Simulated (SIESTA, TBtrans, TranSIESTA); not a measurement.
# Green-function transport: 1 layer of Cu in Mo(110), on the host's in-plane sites, first of a series

How does the conductance change along a series of junctions, the first being 1 layer of Cu in Mo(110), on the host's in-plane sites? The current runs along the third cell vector; the first and last atoms are layers of the leads.

Method: LDA, numerical atomic orbitals (DZP), PseudoDojo norm-conserving files converted to PSML; Green functions with half-infinite leads, in the first sound run; inputs show where later runs differ, in SIESTA 5.4.2, TranSIESTA 5.4.2 and TBtrans 5.4.2.

### 1. Starting point

The cell holds 14 atoms: 13 Mo and 1 Cu. Its edges and angles: a = 3.160 Å, b = 2.737 Å, c = 30.756 Å, α = 90.0°, β = 90.0°, γ = 54.7°. Regions: left electrode layer, 4 atoms (4 Mo); scattering region, 6 atoms (5 Mo and 1 Cu); right electrode layer, 4 atoms (4 Mo). The structure's axis is c.

Coordinates:

```xyz
14
Lattice="3.1600 0.0000 0.0000 1.5800 2.2345 0.0000 0.0000 0.0000 30.7555" Properties=species:S:1:pos:R:3 pbc="T T T"
Mo    0.0000    0.0000    1.1172
Mo    1.5800    0.0000    3.3517
Mo    0.0000    0.0000    5.5861
Mo    1.5800    0.0000    7.8206
Mo    0.0000    0.0000   10.0551
Mo    1.5800    0.0000   12.2895
Cu    0.0000    0.0000   14.2605
Mo    1.5800    0.0000   16.2316
Mo    0.0000    0.0000   18.4660
Mo    1.5800    0.0000   20.7005
Mo    0.0000    0.0000   22.9349
Mo    1.5800    0.0000   25.1694
Mo    0.0000    0.0000   27.4039
Mo    1.5800    0.0000   29.6383
```

### 2. Bulk run of the lead

The half-infinite leads enter through self-energies, which come from the Hamiltonian of one bulk principal layer. This run also gives the lead's Fermi level, to which the junction is matched.

The input, ELEC.fdf:

```
SystemLabel ELEC
NumberOfAtoms 4
NumberOfSpecies 2
%block ChemicalSpeciesLabel
  1 42 Mo
  2 29 Cu
%endblock ChemicalSpeciesLabel
LatticeConstant 1.0 Ang
%block LatticeVectors
  3.160000 0.000000 0.000000
  1.580000 2.234457 0.000000
  0.000000 0.000000 8.937830
%endblock LatticeVectors
AtomicCoordinatesFormat Ang
%block AtomicCoordinatesAndAtomicSpecies
  0.000000 0.000000 1.117229 1
  1.580000 0.000000 3.351686 1
  0.000000 0.000000 5.586144 1
  1.580000 0.000000 7.820601 1
%endblock AtomicCoordinatesAndAtomicSpecies
XC.Functional LDA
XC.Authors PW92
PAO.BasisSize DZP
PAO.EnergyShift 0.01 Ry
PAO.SplitNorm 0.15
Mesh.Cutoff 300 Ry
ElectronicTemperature 300 K
Spin non-polarized
MaxSCFIterations 200
SCF.MustConverge true
SCF.DM.Tolerance 0.0001
SCF.H.Tolerance 0.001 eV
SCF.Mixer.Method Pulay
SCF.Mixer.Weight 0.05
SCF.Mixer.History 10
WriteMullikenPop 1
%block kgrid.MonkhorstPack
  8 0 0 0.0
  0 10 0 0.0
  0 0 12 0.0
%endblock kgrid.MonkhorstPack
Diag.ParallelOverK true
TS.HS.Save true
TS.DE.Save true
```

Started as:

```console
$ OMP_NUM_THREADS=1 mpirun -n 4 siesta ELEC.fdf > s0.lead.out
```

The log of the run:

```text
[set-up: chosen lines alone; mixer, timer, moment and ruler lines and repeats of a warning are left out throughout]
                           *  WELCOME TO SIESTA  *
reinit: Reading from file ELEC.fdf
reinit: System Label: ELEC
Semicore shell(s) with  8 electrons included in the valence for Mo
Semicore shell(s) with  8 electrons included in the valence for Cu
%block PAO.Basis                 # Define Basis set
# WARNING: This information might be incomplete!
Mo                    5                    # Species label, number of l-shells
 n=4   0   1                         # n, l, Nzeta
   2.931
   1.000
 n=5   0   2                         # n, l, Nzeta
   7.672      5.749
   1.000      1.000
 n=4   1   1                         # n, l, Nzeta
   3.353
   1.000
 n=5   1   1                         # n, l, Nzeta
   7.672
   1.000
 n=4   2   2                         # n, l, Nzeta
   5.681      3.893
   1.000      1.000
Cu                    5                    # Species label, number of l-shells
 n=3   0   1                         # n, l, Nzeta
   2.156
   1.000
 n=4   0   2                         # n, l, Nzeta
   6.229      4.484
   1.000      1.000
 n=3   1   1                         # n, l, Nzeta
   2.393
   1.000
 n=4   1   1                         # n, l, Nzeta
   6.229
   1.000
 n=3   2   2                         # n, l, Nzeta
   4.057      2.474
   1.000      1.000
%endblock PAO.Basis
siesta: System type = bulk
initatomlists: Number of atoms, orbitals, and projectors:      4    76    72
redata: Spin configuration                          = none
redata: Mesh Cutoff                                 =   300.0000 Ry
redata: Max. number of SCF Iter                     =      200
Total number of electrons:    56.000000
siesta: k-grid: Number of k-points = 529
Attempting to read DM from file... Failed...
InitMesh: MESH = 32 x 30 x 100 = 96000
InitMesh: Mesh cutoff (required, used) =   300.000   345.970 Ry
[...]
iscf     Eharris(eV)        E_KS(eV)     FreeEng(eV)     dDmax    Ef(eV) dHmax(eV)
   scf:    1    -7623.645919    -7650.603119    -7650.607357  0.483096 -2.132931  6.711250
   scf:    2    -7652.365129    -7651.492569    -7651.496706  0.045834 -2.264530  6.135463
   scf:    3    -7658.502934    -7656.149048    -7656.155744  0.410241 -3.632376  0.272741
   scf:    4    -7656.128481    -7656.149233    -7656.156217  0.032009 -3.505224  0.322329
   scf:    5    -7656.168989    -7656.161096    -7656.168045  0.016603 -3.598247  0.036465
   scf:    6    -7656.161245    -7656.161172    -7656.168111  0.001132 -3.595717  0.032922
   scf:    7    -7656.161393    -7656.161309    -7656.168239  0.001759 -3.604256  0.001255
   scf:    8    -7656.161309    -7656.161309    -7656.168239  0.000028 -3.604322  0.001395
   scf:    9    -7656.161310    -7656.161309    -7656.168239  0.000068 -3.604825  0.000006
SCF Convergence by DM+H criterion
max |DM_out - DM_in|         :     0.0000675055
max |H_out - H_in|      (eV) :     0.0000058543
SCF cycle converged after 9 iterations
[...]
siesta: E_KS(eV) =            -7656.1613
[...]
Max    0.000004    constrained
[...]
siesta: Final energy (eV):
siesta:  Band Struct. =   -1606.158999
siesta:       Kinetic =    2408.513611
siesta:       Hartree =     966.911236
siesta:         Edftu =       0.000000
siesta:       Eso     =       0.000000
siesta:    Ext. field =       0.000000
siesta:         Exch. =   -1002.531003
siesta:         Corr. =    -111.625100
siesta:     Bulk bias =       0.000000
siesta:   Exch.-corr. =   -1114.156103
siesta:  Ion-electron =   -4789.825872
siesta:       Ion-ion =   -5127.604183
siesta:       Ekinion =       0.000000
siesta: D3 dispersion =       0.000000
siesta:         Total =   -7656.161309
siesta:         Fermi =      -3.604825
[...]
WARNING: BASIS_ENTHALPY and BASIS_HARRIS_ENTHALPY files are deprecated. They will be removed in future releases.
[...]
Mulliken Atomic Populations:
Atom #   charge [q] valence [e]  Species
     1     0.000000   14.000000  Mo
     2     0.000000   14.000000  Mo
     3    -0.000000   14.000000  Mo
     4    -0.000000   14.000000  Mo
--------------------
 Total    -0.000000
[...]
Job completed
Job completed
```

Wall time 22 s (4 MPI ranks of Intel Xeon Platinum 8259CL at 2.50GHz (Skylake/Cascade Lake), shared host); peak memory 0.8 GiB.

Numbers from this step:

| Quantity | Value |
| --- | --- |
| free energy | -7656.1682 eV |
| Fermi energy | -3.605 eV |
| orbitals | 76 |
| largest coupling past the next principal layer | 0 eV |

SIESTA lists orbital radii in bohr. The longest on the lead's atoms, 7.67 bohr, is 4.06 Å, so two such orbitals overlap up to 8.12 Å; the nearest atoms of layers two apart are 11.28 Å apart. The projectors of the pseudopotentials let the Hamiltonian reach a little farther than the overlap.

A principal layer may touch only the next one. The stored Hamiltonian has no element past the next layer.

### 3. The junction at zero bias, 14 atoms, case layers 1

This step: LDA, numerical atomic orbitals (DZP), PseudoDojo norm-conserving files converted to PSML; open system by non-equilibrium Green functions (TranSIESTA 5.4.2).

The scattering region is made self-consistent with the leads attached; the density comes from a contour in the complex plane, and the charge is free to flow in or out.

The input, DEV.fdf:

```
SystemLabel DEV
NumberOfAtoms 14
NumberOfSpecies 2
%block ChemicalSpeciesLabel
  1 42 Mo
  2 29 Cu
%endblock ChemicalSpeciesLabel
LatticeConstant 1.0 Ang
%block LatticeVectors
  3.160000 0.000000 0.000000
  1.580000 2.234457 0.000000
  0.000000 0.000000 30.755542
%endblock LatticeVectors
AtomicCoordinatesFormat Ang
%block AtomicCoordinatesAndAtomicSpecies
  0.000000 0.000000 1.117229 1
  1.580000 0.000000 3.351686 1
  0.000000 0.000000 5.586144 1
  1.580000 0.000000 7.820601 1
  0.000000 0.000000 10.055058 1
  1.580000 0.000000 12.289516 1
  0.000000 0.000000 14.260542 2
  1.580000 0.000000 16.231569 1
  0.000000 0.000000 18.466026 1
  1.580000 0.000000 20.700484 1
  0.000000 0.000000 22.934941 1
  1.580000 0.000000 25.169398 1
  0.000000 0.000000 27.403856 1
  1.580000 0.000000 29.638313 1
%endblock AtomicCoordinatesAndAtomicSpecies
XC.Functional LDA
XC.Authors PW92
PAO.BasisSize DZP
PAO.EnergyShift 0.01 Ry
PAO.SplitNorm 0.15
Mesh.Cutoff 300 Ry
ElectronicTemperature 300 K
Spin non-polarized
MaxSCFIterations 200
SCF.MustConverge true
SCF.DM.Tolerance 0.002
SCF.H.Tolerance 0.03 eV
TS.SCF.DM.Tolerance 0.0001
TS.SCF.H.Tolerance 2.205e-04 Ry
SCF.Mixer.Method Pulay
SCF.Mixer.Weight 0.05
SCF.Mixer.History 10
WriteMullikenPop 1
%block kgrid.MonkhorstPack
  8 0 0 0.0
  0 10 0 0.0
  0 0 2 0.0
%endblock kgrid.MonkhorstPack
%block TS.Elecs
  Left
  Right
%endblock TS.Elecs
%block TS.Elec.Left
  HS ELEC.TSHS
  DM-init bulk
  chemical-potential Left
  semi-inf-direction -A3
  electrode-position 1
  bulk true
  Eta 0.0001 eV
  Out-of-core true
  tbt.Out-of-core false
%endblock TS.Elec.Left
%block TS.Elec.Right
  HS ELEC.TSHS
  DM-init bulk
  chemical-potential Right
  semi-inf-direction +A3
  electrode-position end -1
  bulk true
  Eta 0.0001 eV
  Out-of-core true
  tbt.Out-of-core false
%endblock TS.Elec.Right
%block TS.ChemPots
  Left
  Right
%endblock TS.ChemPots
%block TS.ChemPot.Left
  mu V/2
  contour.eq
    begin
      C-Left
      T-Left
    end
%endblock TS.ChemPot.Left
%block TS.Contour.C-Left
  part circle
  from -130.0 eV + V/2 to -10 kT + V/2
  points 40
  method g-legendre
%endblock TS.Contour.C-Left
%block TS.Contour.T-Left
  part tail
  from prev to inf
  points 10
  method g-fermi
%endblock TS.Contour.T-Left
%block TS.ChemPot.Right
  mu -V/2
  contour.eq
    begin
      C-Right
      T-Right
    end
%endblock TS.ChemPot.Right
%block TS.Contour.C-Right
  part circle
  from -130.0 eV - V/2 to -10 kT - V/2
  points 40
  method g-legendre
%endblock TS.Contour.C-Right
%block TS.Contour.T-Right
  part tail
  from prev to inf
  points 10
  method g-fermi
%endblock TS.Contour.T-Right
TS.Elecs.Neglect.Principal true
TS.Contours.Eq.Pole 2.5 eV
%block TS.Contours.nEq
  neq
%endblock TS.Contours.nEq
%block TS.Contour.nEq.neq
  part line
  from -|V|/2 - 5 kT to |V|/2 + 5 kT
  delta 0.02 eV
  method mid-rule
%endblock TS.Contour.nEq.neq
Diag.ParallelOverK true
SaveElectrostaticPotential true
DM.UseSaveDM true
SolutionMethod transiesta
TS.Voltage 0 eV
TS.SCF.dQ.Converge false
TS.Contours.nEq.Eta 0.005 eV
```

Started as:

```console
$ OMP_NUM_THREADS=1 mpirun -n 4 siesta DEV.fdf > s0.scf0.out
```

The log of the run:

```text
[set-up: chosen lines alone; mixer, timer, moment and ruler lines and repeats of a warning are left out throughout]
                           *  WELCOME TO SIESTA  *
reinit: Reading from file DEV.fdf
reinit: System Label: DEV
Semicore shell(s) with  8 electrons included in the valence for Mo
Semicore shell(s) with  8 electrons included in the valence for Cu
# WARNING: This information might be incomplete!
siesta: System type = bulk
initatomlists: Number of atoms, orbitals, and projectors:     14   266   252
redata: Spin configuration                          = none
redata: Mesh Cutoff                                 =   300.0000 Ry
redata: Max. number of SCF Iter                     =      200
Total number of electrons:   201.000000
siesta: k-grid: Number of k-points = 93
Electrode: Left has very few k-points in the semi-infinite direction, at least 20 is recommended.
ts: Voltage                                         =    0.0000 Volts
ts: Electronic temperature                          =  300.000000 K
ts: Solution method                                 =    BTD
ts:           >> Electrodes <<
ts: >> Left
ts:   Semi-infinite direction for electrode         = negative wrt. E3
ts:   Chemical shift                                =    0.000000 eV
ts:   Electronic temperature                        =  300.000000 K
ts:   Bulk H, S in electrode region                 =    T
ts: >> Right
ts:   Semi-infinite direction for electrode         = positive wrt. E3
ts:   Chemical shift                                =    0.000000 eV
ts:   Electronic temperature                        =  300.000000 K
ts:   Bulk H, S in electrode region                 =    T
ts:            >> Residual contour <<
ts:    Number of poles                              =   16
ts:          >> Equilibrium contour <<
 Left principal cell is perfect!
 Right principal cell is perfect!
Attempting to read DM, EDM from TSDE file... Failed...
Attempting to read DM from file... Failed...
transiesta: Initialization run using siesta
InitMesh: MESH = 32 x 30 x 360 = 345600
InitMesh: Mesh cutoff (required, used) =   300.000   378.669 Ry
[...]
iscf     Eharris(eV)        E_KS(eV)     FreeEng(eV)     dDmax    Ef(eV) dHmax(eV)
   scf:    1   -23871.350754   -28005.209408   -28005.232572  1.728140 -1.369683806.796979
   scf:    2   179424.151841    34110.131889    34110.122409 17.377807-13.219791**********
   scf:    3   -43123.677458   -27578.014095   -27578.043668 16.564439 -2.795747719.516425
   scf:    4   -30591.483599   -29925.436518   -29925.448602  2.510556 -2.825482144.351742
   scf:    5   -30016.562214   -29977.358532   -29977.368815  0.246474 -2.733418104.948259
   scf:    6   -30037.652119   -30018.327910   -30018.341687  0.233485 -2.717322 24.231500
   scf:    7   -30023.582825   -30026.446928   -30026.465795  0.187752 -3.393944 28.813202
   scf:    8   -30027.735265   -30027.513591   -30027.533789  0.041696 -3.480074 34.270187
   scf:    9   -29997.004567   -30020.225147   -30020.251070  0.189131 -3.916982 44.306049
   scf:   10   -29961.203969   -30018.953798   -30018.976178  0.352464 -4.723180 18.489794
   scf:   11   -30032.499892   -30026.307985   -30026.330915  0.035498 -4.684281 18.781415
   scf:   12   -30038.839063   -30034.176093   -30034.201276  0.060234 -4.599315 10.798283
[... 49 further cycles ...]
ts-scf:   31   -36700.725365   -36700.823456   -36700.823456  0.001549 -4.782602  0.137393
ts-q:         D        E1        C1        E2        C2         dQ
ts-q:    88.070    55.066     0.935    55.066     0.930 -0.296E-03
ts-scf:   32   -36700.856873   -36700.839158   -36700.839158  0.000314 -4.782602  0.020809
ts-q:    88.070    55.066     0.935    55.066     0.930  0.815E-03
ts-scf:   33   -36700.890992   -36700.864365   -36700.864365  0.000742 -4.782602  0.018743
ts-q:    88.070    55.066     0.935    55.066     0.930  0.102E-03
ts-scf:   34   -36700.863463   -36700.864380   -36700.864380  0.001234 -4.782602  0.019596
ts-q:    88.070    55.066     0.935    55.066     0.930  0.534E-03
ts-scf:   35   -36700.890935   -36700.877380   -36700.877380  0.000254 -4.782602  0.012467
ts-q:    88.070    55.066     0.935    55.066     0.930  0.534E-03
ts-scf:   36   -36700.889206   -36700.883294   -36700.883294  0.000503 -4.782602  0.014233
ts-q:    88.070    55.066     0.935    55.066     0.930  0.637E-03
ts-scf:   37   -36700.888367   -36700.885765   -36700.885765  0.000157 -4.782602  0.018769
ts-q:    88.070    55.066     0.935    55.066     0.930  0.422E-03
ts-scf:   38   -36700.884988   -36700.885515   -36700.885515  0.000314 -4.782602  0.010955
ts-q:    88.070    55.066     0.935    55.066     0.930  0.388E-03
ts-scf:   39   -36700.882822   -36700.884191   -36700.884191  0.000108 -4.782602  0.006791
ts-q:    88.070    55.066     0.935    55.066     0.930  0.218E-03
ts-scf:   40   -36700.877653   -36700.881032   -36700.881032  0.000207 -4.782602  0.002588
ts-q:    88.070    55.066     0.935    55.066     0.930  0.209E-03
ts-scf:   41   -36700.878408   -36700.879726   -36700.879726  0.000052 -4.782602  0.003715
ts-q:    88.070    55.066     0.935    55.066     0.930  0.251E-03
ts-scf:   42   -36700.882570   -36700.881121   -36700.881121  0.000042 -4.782602  0.001605
SCF Convergence by DM+H criterion
max |DM_out - DM_in|         :     0.0000422258
max |H_out - H_in|      (eV) :     0.0016051654
     Q(TS) - Q(dev)          :     0.0002511617
SCF cycle converged after 42 iterations
[...]
siesta: E_KS(eV) =           -30035.9920
[...]
Max    1.056881    constrained
[...]
Max    1.056881    constrained
[...]
transiesta: Charge distribution, target =    201.00000
Total charge                  [Q]  :    201.00025
Device                        [D]  :     88.06993
Left                          [E1] :    55.06550
Left                 / device [C1] :     0.93512
Right                         [E2] :    55.06550
Right                / device [C2] :     0.92970
Other                         [O]  :      0.93450
Excess charge                [dQ]  :  2.51162E-04
[...]
siesta: Final energy (eV):
siesta:  Band Struct. =   -6208.147754
siesta:       Kinetic =   10181.626144
siesta:       Hartree =    6527.029124
siesta:         Edftu =       0.000000
siesta:       Eso     =       0.000000
siesta:    Ext. field =       0.000000
siesta:         Exch. =   -3838.802747
siesta:         Corr. =    -407.835092
siesta:     Bulk bias =       0.000000
siesta:   Exch.-corr. =   -4246.637839
siesta:  Ion-electron =  -25027.835091
siesta:       Ion-ion =  -17470.174314
siesta:       Ekinion =       0.000000
siesta: D3 dispersion =       0.000000
siesta:         Total =  -30035.991976
ts:         E-dN  =       0.000000
ts:     Band Stru =   -2880.304174
ts:       Kinetic =    5375.561376
ts:      Ion-elec =  -26886.659468
ts:         Total =  -36700.881121
siesta:         Fermi =      -4.782602
siesta: Atomic forces (eV/Ang):
siesta:      1   -0.000000   -0.000000    0.001843
siesta:      2    0.000000    0.000000   -0.000946
siesta:      3   -0.000002    0.000000    0.001215
siesta:      4    0.000002   -0.000002   -0.258136
siesta:      5   -0.000001    0.000001    0.266660
siesta:      6   -0.000000   -0.000001   -1.053121
siesta:      7    0.000001    0.000003    0.004770
siesta:      8   -0.000000   -0.000001    1.056881
siesta:      9   -0.000001   -0.000001   -0.259565
siesta:     10   -0.000000    0.000002   -0.049483
siesta:     11    0.000001   -0.000002    0.281903
siesta:     12   -0.000001    0.000000    0.016841
siesta:     13   -0.000000    0.000000    0.001727
siesta:     14    0.000000    0.000000   -0.001645
siesta: ----------------------------------------
siesta:    Tot   -0.000000    0.000000    0.008944
[...]
WARNING: BASIS_ENTHALPY and BASIS_HARRIS_ENTHALPY files are deprecated. They will be removed in future releases.
[...]
Mulliken Atomic Populations:
Atom #   charge [q] valence [e]  Species
     1     0.000000   14.000000  Mo
     2    -0.000001   14.000001  Mo
     3    -0.000087   14.000087  Mo
     4    -0.000222   14.000222  Mo
     5     0.018211   13.981789  Mo
     6    -0.092020   14.092020  Mo
     7     0.147828   18.852172  Cu
     8    -0.091737   14.091737  Mo
     9     0.016995   13.983005  Mo
    10    -0.001615   14.001615  Mo
    11     0.002639   13.997361  Mo
    12    -0.000242   14.000242  Mo
    13     0.000001   13.999999  Mo
    14    -0.000000   14.000000  Mo
--------------------
 Total    -0.000251
[...]
Job completed
Job completed
```

Wall time 8.2 min (4 MPI ranks); peak memory 1.1 GiB.

This step gave:

| Property | Result |
| --- | --- |
| orbitals | 266 |
| excess charge of the open region | 2.51e-4 e |

The open region is not held to a fixed charge; it ends 2.5e-4 electron over neutrality, which is small. The largest force on an atom between the electrode layers and over 3 Å from them is 1.1 eV/Å, so this geometry lies well off its minimum at this level.

[end of part 1 of 4]

[Logs are printed without paths, hosts, clocks, repeated set-up lines and the standing remarks that a program may print on its own settings, such as how far it seeks lower states.]

[Hosts, paths, dates, database ids (printed as entryN), source tags and the programs' standing remarks are cut or masked in the printed files.]

[The hand estimate by Mott's formula is printed only where it lies within 25 % of the full integral.]
